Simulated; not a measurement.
Computed results, one entry a study.

**BeHg2 (built on the sites of a database entry of CaHg2): phonons and vibrational spectra**

It takes space group P6/mmm (No. 191, hexagonal). Conventional cell: a = 4.587 Å, b = 4.587 Å, c = 3.211 Å, α = 90.00°, β = 90.00°, γ = 120.00°. Nearest to Be lie 6 Hg at 2.65 Å. Nearest to Hg lie 3 Be at 2.65 Å and 3 Hg at 2.65 Å. Farther neighbours are not listed.

| Quantity | Value |
| --- | --- |
| method | DFT LDA, scalar-relativistic, plane waves, norm-conserving pseudopotentials |
| program | unnamed code |
| settings of one run | cutoff 1197.3 eV, 12×12×16 k-mesh, 1×1×2 q-mesh, Methfessel-Paxton occupations, smearing width 0.2 eV, PAW set nc |
| cost | 2 runs, 10 min in all on 8 threads of Arm Neoverse V1, shared host (the runs of this entry) |
| notes | The structure was built from a prototype and need not be the compound’s stable phase. The program’s warnings: image ties in doubt, near symmetry operation missed by atoms and phonon interpolation lacks quadrupole term. The q mesh is too sparse to interpolate, so only the solved wavevectors are given. The relaxed cell left the space group of the starting entry, even within 0.1 Å, so it may not be the phase that the entry, or a measurement on it, describes. With no gap, or one that is small against the smearing, the frequencies hang on the k mesh and the smearing, most of all near Kohn anomalies. Spin-orbit coupling is left out, which can matter for the heavy elements here. The starting cell was built on a prototype and not taken from a measurement, so the phase need not exist. These are harmonic frequencies at zero temperature: anharmonic shifts, linewidths and thermal expansion are left out. |
| space group (within 0.01 Å) | P6/mmm |
| volume per atom | 19.5 Å³ |
| electronic character | no gap on this mesh |
| highest optical mode at the zone centre (no LO-TO term) | 239 cm⁻¹ |
| lowest optical zone-centre mode | 27.5 cm⁻¹ |
| lowest mode on the q mesh (acoustic modes at Γ apart) | -29.9 cm⁻¹ |
| imaginary modes on the 1×1×2 q mesh | yes |

Modes are clearly imaginary (beyond 10i cm⁻¹) at 1 of the 2 irreducible wavevectors, most at q = (0, 0, -0.5) (29.9i cm⁻¹), so this structure is not a minimum of the energy. The optical modes at Γ span 27 to 239 cm⁻¹.

[Hosts, paths, dates, database ids (printed as entryN), source tags and the programs' standing remarks are cut or masked in the printed files.]
